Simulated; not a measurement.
# K on Pb(111): change of the work function, part 4 of 5

Aim: the work function of Pb(111) at several coverages of K (top site), and the dipole that each adsorbate carries.

Plane-wave DFT, LDA, built-in PAW (the session's first sound run).

So far, work function, upper face (eV): step 2 (the clean slab) 4.15; step 3 (37 atoms, coverage 0.111 ML, cell 3x3) 2.25; step 4 (17 atoms, coverage 0.25 ML, cell 2x2) 1.80.

## 6. The 0.25 ML cell at another level of theory, cutoff 420 eV, functional revpbe

This step: plane-wave DFT, revPBE, built-in PAW.

The geometry is kept and the functional is revPBE.

The input, input.yaml:

```yaml
crystal:
  lattice:
    - [7.0003571338, 1.0e-10, 0.0]
    - [3.5001785668, 6.0624871134, 0.0]
    - [0.0, 0.0, 29.9699976598]
  atoms:
    - { symbol: Pb, position: [0.0, 0.0, 0.3003003237] }
    - { symbol: Pb, position: [0.1666666667, 0.1666666667, 0.3956584838] }
    - { symbol: Pb, position: [0.3333333333, 0.3333333333, 0.490916114] }
    - { symbol: Pb, position: [0.0, 0.0, 0.5693540262] }
    - { symbol: Pb, position: [0.0, 0.5, 0.3003003237] }
    - { symbol: Pb, position: [0.1666666667, 0.6666666667, 0.3956584838] }
    - { symbol: Pb, position: [0.3421664828, 0.8289167586, 0.4883683219] }
    - { symbol: Pb, position: [0.0007533398, 0.4996233301, 0.5796410994] }
    - { symbol: Pb, position: [0.5, 0.0, 0.3003003237] }
    - { symbol: Pb, position: [0.6666666667, 0.1666666667, 0.3956584838] }
    - { symbol: Pb, position: [0.8289167586, 0.3421664828, 0.4883683219] }
    - { symbol: Pb, position: [0.4996233301, 0.0007533398, 0.5796410994] }
    - { symbol: Pb, position: [0.5, 0.5, 0.3003003237] }
    - { symbol: Pb, position: [0.6666666667, 0.6666666667, 0.3956584838] }
    - { symbol: Pb, position: [0.8289167586, 0.8289167586, 0.4883683219] }
    - { symbol: Pb, position: [0.4996233301, 0.4996233301, 0.5796410994] }
    - { symbol: K, position: [0.0, 0.0, 0.6746788653] }
kpoints:
  mp_grid: { grid: [5, 5, 1] }
hamiltonian:
  xc: revpbe
scf:
  occupations: { method: fermi_dirac, width: 0.1 }
  convergence: { dr2_threshold: 1.0e-08 }
efield:
  axis: 3
  dipole_correction: true
  ramp_position: 0.97
  ramp_width: 0.06
output:
  write_potential: true
  write_density: true
  volumetric_format: npy
```

Command:

```bash
dft run input.yaml --threads 4 --pin off --max-ram 12288MiB --backend cpu --events-out ev --progress --plain --runs-dir out
```

Numbers of over 12 decimals in the logs are rounded to 6 here.

What it wrote:

```text
[...]
Crystal: 17 atoms, lattice volume = 1271.914 Å³
Basis set: ecut = 420 eV, 24863 PW (Γ)
Bands: 140, of which v1, the nominal top of the filled ones, is band 117 counted from 1 (116 counted from 0)
Symmetry: 6 space group operations
[...]
k-points: 5 of 25 (time reversal used)
[...]
SCF iter   1: F=—  HF=-192216.088728 eV  |F-HF|=—  |Δ(HF+E_count)|=         —  Δρ=1.81e-3  dr2=2.94e0  ethr=1.77e-3  p=0.644 e·Å  D=9.16e-2 V/Å  ΔV_dip=-2.75 eV  dr2_dipole=2.72e0  V_vac-E_F(+/−)=0.94/3.69 eV  ⟨swp⟩=10.4  Hψ=3110  notcnv=0
[...]
SCF iter  12: F=-192215.976446 eV  HF=-192215.976446 eV  |F-HF|=8.06e-9  |Δ(HF+E_count)|=   9.58e-8  Δρ=2.66e-7  dr2=7.71e-9  ethr=4.29e-12  p=0.443 e·Å  D=6.30e-2 V/Å  ΔV_dip=-1.89 eV  dr2_dipole=2.83e-9  V_vac-E_F(+/−)=1.69/3.58 eV  ⟨swp⟩=12.8  Hψ=2621  notcnv=0
SCF 1 converged in 12 iterations: F = -192215.976446 eV  dr2 = 7.71e-9
[...]
SCF converged after 12 iterations
Free energy (F): -192215.976446 eV
[...]
Internal energy: -192215.687239 eV  (E = F + TS)
E sigma→0 (E₀):  -192215.831842 eV
Entropy (-TS):   -0.289207 eV (-17.012 meV/atom)
Fermi energy:    2.931978 eV
Dipole field:    D = 0.063048 V/Å  (p = 0.443164 e·Å, saw-weighted, corrected)
Work function:   Φ+ = 1.6869 eV   Φ− = 3.5766 eV
[...]
--- Band table (eV; the first three rows and the last of 5) ---
  k-point 0: bands = [... 113 lower, 1.3203, 2.8679, 3.5232, 3.5307, 3.5307, 3.9214, 4.2161, 4.2161, ... 19 higher]
  k-point 1: bands = [... 113 lower, 1.8756, 2.5404, 3.0206, 3.0933, 3.1476, 3.9786, 4.0354, 4.0528, ... 19 higher]
  k-point 2: bands = [... 113 lower, 2.2162, 2.3162, 2.6591, 3.2671, 3.3058, 3.3560, 3.5009, 3.5289, ... 19 higher]
  k-point 4: bands = [... 113 lower, 2.2861, 2.7102, 2.7998, 2.8192, 2.8935, 3.2329, 3.3866, 3.4480, ... 19 higher]
```

Elapsed: 49 s, on 4 threads of Arm Neoverse V1, shared host; peak memory 3.5 GiB; 3.2 min of CPU time.

In the SCF lines HF is the Harris–Foulkes energy and dr2 the Hartree energy of the density residual, in eV; the loop may stop once dr2 is under the threshold and the program's other checks hold. Hψ counts applications of the Hamiltonian.

This step gave:

```
energy at zero smearing        : -192215.8318 eV
work function, upper face      : 1.687 eV
work function, lower face      : 3.577 eV
dipole along the normal        : 0.4432 e·Å
step between the vacuum levels : -1.890 eV
```

The work function comes to 1.69 eV, -0.12 eV from the first level.

## 7. The 0.25 ML cell at another level of theory, cutoff 850 eV, functional PBE

This step: plane-wave DFT, PBE, norm-conserving.

The geometry is kept and the functional is PBE; other changes against the main runs: norm-conserving files and cutoff 420 → 850.

input.yaml: that of step 6 with these lines changed.

```diff
@@ -26,3 +26,4 @@
 hamiltonian:
-  xc: revpbe
+  xc: pbe
+  pseudopotentials: { kind: nc }
 scf:
```

What it wrote:

```text
[...]
Crystal: 17 atoms, lattice volume = 1271.914 Å³
Basis set: ecut = 850 eV, 71531 PW (Γ)
Bands: 140, of which v1, the nominal top of the filled ones, is band 117 counted from 1 (116 counted from 0)
Symmetry: 6 space group operations
[...]
k-points: 5 of 25 (time reversal used)
[...]
SCF iter  19: F=-36842.773133 eV  HF=-36842.773133 eV  |F-HF|=8.59e-10  |Δ(HF+E_count)|=   3.35e-9  Δρ=1.91e-7  dr2=1.09e-9  ethr=4.29e-12  p=0.459 e·Å  D=6.52e-2 V/Å  ΔV_dip=-1.96 eV  dr2_dipole=2.93e-10  V_vac-E_F(+/−)=1.75/3.71 eV  ⟨swp⟩=54.4  Hψ=8957  notcnv=0
SCF 1 converged in 19 iterations: F = -36842.773133 eV  dr2 = 1.09e-9
[...]
SCF converged after 19 iterations
Free energy (F): -36842.773133 eV
[...]
Internal energy: -36842.485349 eV  (E = F + TS)
E sigma→0 (E₀):  -36842.629241 eV
Entropy (-TS):   -0.287784 eV (-16.928 meV/atom)
Fermi energy:    3.003060 eV
Dipole field:    D = 0.065257 V/Å  (p = 0.458692 e·Å, saw-weighted, corrected)
Work function:   Φ+ = 1.7497 eV   Φ− = 3.7055 eV
[...]
--- Band table (eV; the first three rows and the last of 5) ---
  k-point 0: bands = [... 113 lower, 1.3848, 2.9404, 3.5990, 3.6064, 3.6064, 4.0187, 4.2858, 4.2858, ... 19 higher]
  k-point 1: bands = [... 113 lower, 1.9455, 2.6136, 3.0924, 3.1670, 3.2219, 4.0562, 4.1224, 4.1244, ... 19 higher]
  k-point 2: bands = [... 113 lower, 2.2897, 2.3895, 2.7303, 3.3410, 3.3810, 3.4184, 3.5696, 3.6029, ... 19 higher]
  k-point 4: bands = [... 113 lower, 2.3572, 2.7765, 2.8675, 2.8917, 2.9636, 3.3050, 3.4592, 3.5197, ... 19 higher]
```

The job ended after 7 min (4 threads; peak memory 8.7 GiB).

This step gave:

```yaml
energy_at_zero_smearing: -36842.6292 eV
work_function_upper_face: 1.750 eV
work_function_lower_face: 3.705 eV
dipole_along_the_normal: 0.4587 e·Å
step_between_the_vacuum_levels: -1.956 eV
```

The work function comes to 1.75 eV, -0.05 eV from the first level.

## 8. The 0.25 ML cell at another level of theory, cutoff 420 eV, functional PBEsol

This step: plane-wave DFT, PBEsol, built-in PAW.

The geometry is kept and the functional is PBEsol.

input.yaml: that of step 7 with these lines changed.

```diff
@@ -26,4 +26,3 @@
 hamiltonian:
-  xc: pbe
-  pseudopotentials: { kind: nc }
+  xc: pbesol
 scf:
```

What it wrote:

```text
[...]
Crystal: 17 atoms, lattice volume = 1271.914 Å³
Basis set: ecut = 420 eV, 24863 PW (Γ)
Bands: 140, of which v1, the nominal top of the filled ones, is band 117 counted from 1 (116 counted from 0)
Symmetry: 6 space group operations
[...]
k-points: 5 of 25 (time reversal used)
[...]
k-point 0: bands = [... 113 lower, 1.1283, 2.6960, 3.3417, 3.3512, 3.3512, 3.7518, 4.0246, 4.0246, ... 19 higher]
  k-point 1: bands = [... 113 lower, 1.6863, 2.3543, 2.8489, 2.9091, 2.9649, 3.7969, 3.8593, 3.8635, ... 19 higher]
  k-point 2: bands = [... 113 lower, 2.0301, 2.1304, 2.4710, 3.0817, 3.1211, 3.1774, 3.3072, 3.3420, ... 19 higher]
  k-point 4: bands = [... 113 lower, 2.0948, 2.5186, 2.6075, 2.6326, 2.7018, 3.0426, 3.1995, 3.2606, ... 19 higher]
[key lines of the parts left out:]
SCF converged after 11 iterations
Free energy (F): -189593.509336 eV
Fermi energy:    2.745854 eV
Dipole field:    D = 0.070102 V/Å  (p = 0.492749 e·Å, saw-weighted, corrected)
Work function:   Φ+ = 1.7015 eV   Φ− = 3.8025 eV
```

The job ended after 50 s (4 threads; peak memory 3.5 GiB; 3.3 min of CPU time).

The work function comes to 1.70 eV, -0.10 eV from the first level.

## 9. Comparing the runs

Times are for 4 threads of Arm Neoverse V1, shared host. The series side by side:

```
no.  functional  work function, upper face (eV)  dipole along the normal (e·Å)   time  memory (GiB)
  1      revpbe                           1.687                         0.4432   49 s           3.5
  2         pbe                           1.750                         0.4587  7 min           8.7
  3      pbesol                           1.702                         0.4927   50 s           3.5
```

## 10. A changed input

This step: plane-wave DFT, LDA, built-in PAW.

A run with a changed input: it repeats the earlier run at 0.25 ML with basis.ecutwfc to 350 eV; its output block differs too.

The input, input.yaml:

```yaml
crystal:
  lattice:
    - [7.0003571338, 1.0e-10, 0.0]
    - [3.5001785668, 6.0624871134, 0.0]
    - [0.0, 0.0, 29.9699976598]
  atoms:
    - { symbol: Pb, position: [0.0, 0.0, 0.3003003237] }
    - { symbol: Pb, position: [0.1666666667, 0.1666666667, 0.3956584838] }
    - { symbol: Pb, position: [0.3333333333, 0.3333333333, 0.4889222805] }
    - { symbol: Pb, position: [0.0, 0.0, 0.5774273944] }
    - { symbol: Pb, position: [0.0, 0.5, 0.3003003237] }
    - { symbol: Pb, position: [0.1666666667, 0.6666666667, 0.3956584838] }
    - { symbol: Pb, position: [0.3333333333, 0.8333333333, 0.4889222805] }
    - { symbol: Pb, position: [0.0, 0.5, 0.5774273944] }
    - { symbol: Pb, position: [0.5, 0.0, 0.3003003237] }
    - { symbol: Pb, position: [0.6666666667, 0.1666666667, 0.3956584838] }
    - { symbol: Pb, position: [0.8333333333, 0.3333333333, 0.4889222805] }
    - { symbol: Pb, position: [0.5, 0.0, 0.5774273944] }
    - { symbol: Pb, position: [0.5, 0.5, 0.3003003237] }
    - { symbol: Pb, position: [0.6666666667, 0.6666666667, 0.3956584838] }
    - { symbol: Pb, position: [0.8333333333, 0.8333333333, 0.4889222805] }
    - { symbol: Pb, position: [0.5, 0.5, 0.5774273944] }
    - { symbol: K, position: [0.0, 0.0, 0.6996996763] }
kpoints:
  mp_grid: { grid: [5, 5, 1] }
hamiltonian:
  xc: lda
scf:
  occupations: { method: fermi_dirac, width: 0.1 }
  convergence: { dr2_threshold: 1.0e-08 }
efield:
  axis: 3
  dipole_correction: true
  ramp_position: 0.97
  ramp_width: 0.06
relax:
  f_tol: 0.02
  max_steps: 60
  constraints: [{ sites: [0, 1, 4, 5, 8, 9, 12, 13] }]
output:
  bader: true
  dos: { projected: true, e_range: [-8, 4] }
  write_potential: true
  write_density: true
  volumetric_format: npy
basis:
  ecutwfc: "350 eV"
```

What it wrote:

```text
Warning: basis.ecutwfc = 350 eV is below the records' recommended 420 eV, and the density's cutoff is lower with it unless basis.ecutrho_ratio is high enough to keep the records' density cutoff: compare with a run at a higher cutoff
[...]
Crystal: 17 atoms, lattice volume = 1271.914 Å³
Basis set: ecut = 350 eV, 18991 PW (Γ)
Bands: 140, of which v1, the nominal top of the filled ones, is band 117 counted from 1 (116 counted from 0)
Symmetry: 6 space group operations
[...]
k-points: 5 of 25 (time reversal used)
[...]
SCF iter   1: F=—  HF=-187132.999986 eV  |F-HF|=—  |Δ(HF+E_count)|=         —  Δρ=5.73e-3  dr2=2.97e1  ethr=1.77e-3  p=0.899 e·Å  D=1.28e-1 V/Å  ΔV_dip=-3.83 eV  dr2_dipole=2.70e1  V_vac-E_F(+/−)=0.49/4.32 eV  ⟨swp⟩=10.8  Hψ=3249  notcnv=0
[...]
SCF iter  12: F=-187131.794553 eV  HF=-187131.794553 eV  |F-HF|=5.82e-11  |Δ(HF+E_count)|=   2.88e-9  Δρ=1.29e-7  dr2=1.10e-9  ethr=4.29e-12  p=0.445 e·Å  D=6.33e-2 V/Å  ΔV_dip=-1.90 eV  dr2_dipole=1.06e-11  V_vac-E_F(+/−)=2.16/4.05 eV  ⟨swp⟩=9.4  Hψ=4280  notcnv=0
SCF 1 converged in 12 iterations: F = -187131.794553 eV  dr2 = 1.10e-9
[...]
relax step   1: F+E_penalty+E_count = -187131.79455280 eV  Δ(F+E_penalty+E_count) = +0.000e0 eV  max|allowed force component| = 4.343e-1 eV/Å  Δτ_max = 0.0000 Å  (12 SCF iters, accepted)
[...]
SCF iter   8: F=-187131.861546 eV  HF=-187131.861546 eV  |F-HF|=9.90e-10  |Δ(HF+E_count)|=   1.20e-8  Δρ=3.91e-7  dr2=7.11e-9  ethr=4.29e-12  p=0.459 e·Å  D=6.53e-2 V/Å  ΔV_dip=-1.96 eV  dr2_dipole=3.25e-10  V_vac-E_F(+/−)=2.09/4.05 eV  ⟨swp⟩=10.6  Hψ=5250  notcnv=0
SCF 2 converged in 8 iterations: F = -187131.861546 eV  dr2 = 7.11e-9
relax step   2: F+E_penalty+E_count = -187131.86154617 eV  Δ(F+E_penalty+E_count) = -6.699e-2 eV  max|allowed force component| = 4.499e-1 eV/Å  Δτ_max = 0.1935 Å  (8 SCF iters, accepted)
SCF iter   1: F=—  HF=-187131.951623 eV  |F-HF|=—  |Δ(HF+E_count)|=         —  Δρ=7.61e-4  dr2=2.87e-2  ethr=1.10e-4  p=0.459 e·Å  D=6.53e-2 V/Å  ΔV_dip=-1.96 eV  dr2_dipole=1.63e-2  V_vac-E_F(+/−)=2.08/4.04 eV  ⟨swp⟩=5.2  Hψ=2037  notcnv=0  defer=3
[...]
SCF iter  10: F=-187131.948816 eV  HF=-187131.948816 eV  |F-HF|=6.11e-10  |Δ(HF+E_count)|=   3.78e-9  Δρ=2.08e-7  dr2=2.18e-9  ethr=4.29e-12  p=0.479 e·Å  D=6.82e-2 V/Å  ΔV_dip=-2.04 eV  dr2_dipole=1.74e-10  V_vac-E_F(+/−)=1.99/4.03 eV  ⟨swp⟩=11.4  Hψ=4512  notcnv=0
SCF 3 converged in 10 iterations: F = -187131.948816 eV  dr2 = 2.18e-9
relax step   3: F+E_penalty+E_count = -187131.94881643 eV  Δ(F+E_penalty+E_count) = -8.727e-2 eV  max|allowed force component| = 2.883e-1 eV/Å  Δτ_max = 0.1986 Å  (10 SCF iters, accepted)
[...]
relax step   4: F+E_penalty+E_count = -187131.98884675 eV  Δ(F+E_penalty+E_count) = -4.003e-2 eV  max|allowed force component| = 1.377e-1 eV/Å  Δτ_max = 0.1983 Å  (10 SCF iters, accepted)
[...]
relax step   5: F+E_penalty+E_count = -187132.00112984 eV  Δ(F+E_penalty+E_count) = -1.228e-2 eV  max|allowed force component| = 3.921e-2 eV/Å  Δτ_max = 0.1901 Å  (9 SCF iters, accepted)
SCF iter   1: F=—  HF=-187132.002204 eV  |F-HF|=—  |Δ(HF+E_count)|=         —  Δρ=1.73e-4  dr2=9.90e-4  ethr=7.44e-6  p=0.524 e·Å  D=7.46e-2 V/Å  ΔV_dip=-2.23 eV  dr2_dipole=2.26e-4  V_vac-E_F(+/−)=1.79/4.02 eV  ⟨swp⟩=3.4  Hψ=1694  notcnv=0  defer=3
[...]
SCF iter   8: F=-187132.002088 eV  HF=-187132.002088 eV  |F-HF|=3.20e-10  |Δ(HF+E_count)|=  2.04e-10  Δρ=1.44e-7  dr2=9.85e-10  ethr=4.29e-12  p=0.520 e·Å  D=7.40e-2 V/Å  ΔV_dip=-2.22 eV  dr2_dipole=4.84e-10  V_vac-E_F(+/−)=1.80/4.02 eV  ⟨swp⟩=8.6  Hψ=4443  notcnv=0
SCF 6 converged in 8 iterations: F = -187132.002088 eV  dr2 = 9.85e-10
relax step   6: F+E_penalty+E_count = -187132.00208799 eV  Δ(F+E_penalty+E_count) = -9.581e-4 eV  max|allowed force component| = 7.248e-3 eV/Å  Δτ_max = 0.0313 Å  (8 SCF iters, accepted)
[...]
SCF converged after 8 iterations
Free energy (F): -187132.002088 eV
[...]
Internal energy: -187131.722284 eV  (E = F + TS)
E sigma→0 (E₀):  -187131.862186 eV
Entropy (-TS):   -0.279804 eV (-16.459 meV/atom)
Fermi energy:    2.570045 eV
Dipole field:    D = 0.073973 V/Å  (p = 0.519960 e·Å, saw-weighted, corrected)
Work function:   Φ+ = 1.8052 eV   Φ− = 4.0222 eV
[...]
--- Forces (eV/Å), atoms counted from 1 ---
  atom   1  Pb     0.00000000     0.00000000     0.34279633
  atom   2  Pb     0.00731158     0.00422134    -0.31613217
  atom   3  Pb    -0.00000000     0.00000000     0.00447728
  atom   4  Pb    -0.00000000    -0.00000000    -0.00697742
  atom   5  Pb     0.00613397    -0.00354145     0.33735757
  atom   6  Pb     0.00000000    -0.00844268    -0.31613217
  atom   7  Pb     0.00143910    -0.00083087    -0.00210759
  atom   8  Pb     0.00293457    -0.00169428     0.00108650
  atom   9  Pb    -0.00000000     0.00708289     0.33735757
  atom  10  Pb    -0.00731158     0.00422134    -0.31613217
  atom  11  Pb    -0.00000000     0.00166173    -0.00210759
  atom  12  Pb    -0.00000000     0.00338855     0.00108650
  atom  13  Pb    -0.00613397    -0.00354145     0.33735757
  atom  14  Pb    -0.00000000    -0.00000000    -0.40859304
  atom  15  Pb    -0.00143910    -0.00083087    -0.00210759
  atom  16  Pb    -0.00293457    -0.00169428     0.00108650
  atom  17  K      0.00000000     0.00000000     0.00724841
  max |Σ_I F_I| component: 4.36e-4 eV/Å
--- Band table (eV; the first three rows and the last of 5) ---
  k-point 0: bands = [... 113 lower, 0.9542, 2.5272, 3.1678, 3.1817, 3.1817, 3.6029, 3.8524, 3.8524, ... 19 higher]
  k-point 1: bands = [... 113 lower, 1.4993, 2.1926, 2.6773, 2.7385, 2.7976, 3.6258, 3.6938, 3.7009, ... 19 higher]
  k-point 2: bands = [... 113 lower, 1.8641, 1.9655, 2.2915, 2.9150, 2.9598, 2.9819, 3.1348, 3.1824, ... 19 higher]
  k-point 4: bands = [... 113 lower, 1.9179, 2.3342, 2.4249, 2.4608, 2.5208, 2.8707, 3.0267, 3.0885, ... 19 higher]
--- Relaxed structure (6 steps of the walk, 6 accepted, 0 SCFs on fresh bases) ---
  F+E_penalty+E_count = -187132.00208799 eV   max|allowed force component| = 7.248e-3 eV/Å
  atoms:
    - { symbol: Pb, position: [0.0, 0.0, 0.300300] }
    - { symbol: Pb, position: [0.166667, 0.166667, 0.395658] }
    - { symbol: Pb, position: [0.333333, 0.333333, 0.490905] }
[...]
- { symbol: Pb, position: [0.0, 0.500000, 0.300300] }
    - { symbol: Pb, position: [0.166667, 0.666667, 0.395658] }
    - { symbol: Pb, position: [0.342142, 0.828929, 0.488367] }
    - { symbol: Pb, position: [0.000749763, 0.499625, 0.579642] }
    - { symbol: Pb, position: [0.5, 0, 0.300300] }
    - { symbol: Pb, position: [0.666667, 0.166667, 0.395658] }
    - { symbol: Pb, position: [0.828929, 0.342142, 0.488367] }
    - { symbol: Pb, position: [0.499625, 0.000749763, 0.579642] }
    - { symbol: Pb, position: [0.500000, 0.500000, 0.300300] }
    - { symbol: Pb, position: [0.666667, 0.666667, 0.395658] }
    - { symbol: Pb, position: [0.828929, 0.828929, 0.488367] }
    - { symbol: Pb, position: [0.499625, 0.499625, 0.579642] }
    - { symbol: K, position: [-4.572935639453466e-18, -4.572935639453464e-18, 0.674704] }
--- Bader charges: 17 sites ---
  site symbol  charge [e]  shift [e]
     0     Pb      0.0054     0.0000
     1     Pb     -0.0013     0.0000
     2     Pb      0.0025     0.0000
     3     Pb     -0.2201     0.0000
     4     Pb      0.0032     0.0000
     5     Pb     -0.0014     0.0000
     6     Pb      0.0088     0.0000
     7     Pb     -0.1516     0.0000
     8     Pb      0.0032     0.0000
     9     Pb     -0.0014     0.0000
    10     Pb      0.0088     0.0000
    11     Pb     -0.1516     0.0000
    12     Pb      0.0032     0.0000
    13     Pb     -0.0029     0.0000
    14     Pb      0.0089     0.0000
    15     Pb     -0.1516     0.0000
    16      K      0.6381     0.0000
  estimated error of the sums over rays = 4.1e-4 e
```

Run time: 2.7 min. Hardware: 4 threads; peak memory 2.9 GiB.

```
                      quantity  this run  earlier run  difference
work function, upper face (eV)     1.805        1.805      5.2e-4
work function, lower face (eV)     4.022        4.022     -7.0e-5
 dipole along the normal (e·Å)    0.5200       0.5201     -1.4e-4
```

Nothing in the table moves by 0.01 in its unit (for the dipole 0.5 % and 5e-5 e·Å).

The change did no harm here.

[end of part 4 of 5]

[Logs are printed without paths, hosts, clocks, repeated set-up lines and the standing remarks that a program may print on its own settings, such as how far it seeks lower states.]

[Hosts, paths, dates, database ids (printed as entryN), source tags and the programs' standing remarks are cut or masked in the printed files.]

[Maps of the electrostatic potential energy from the program leave out the sawtooth potential of an applied field or a dipole correction, so their vacuum need not be flat; planar profiles and work functions include it.]
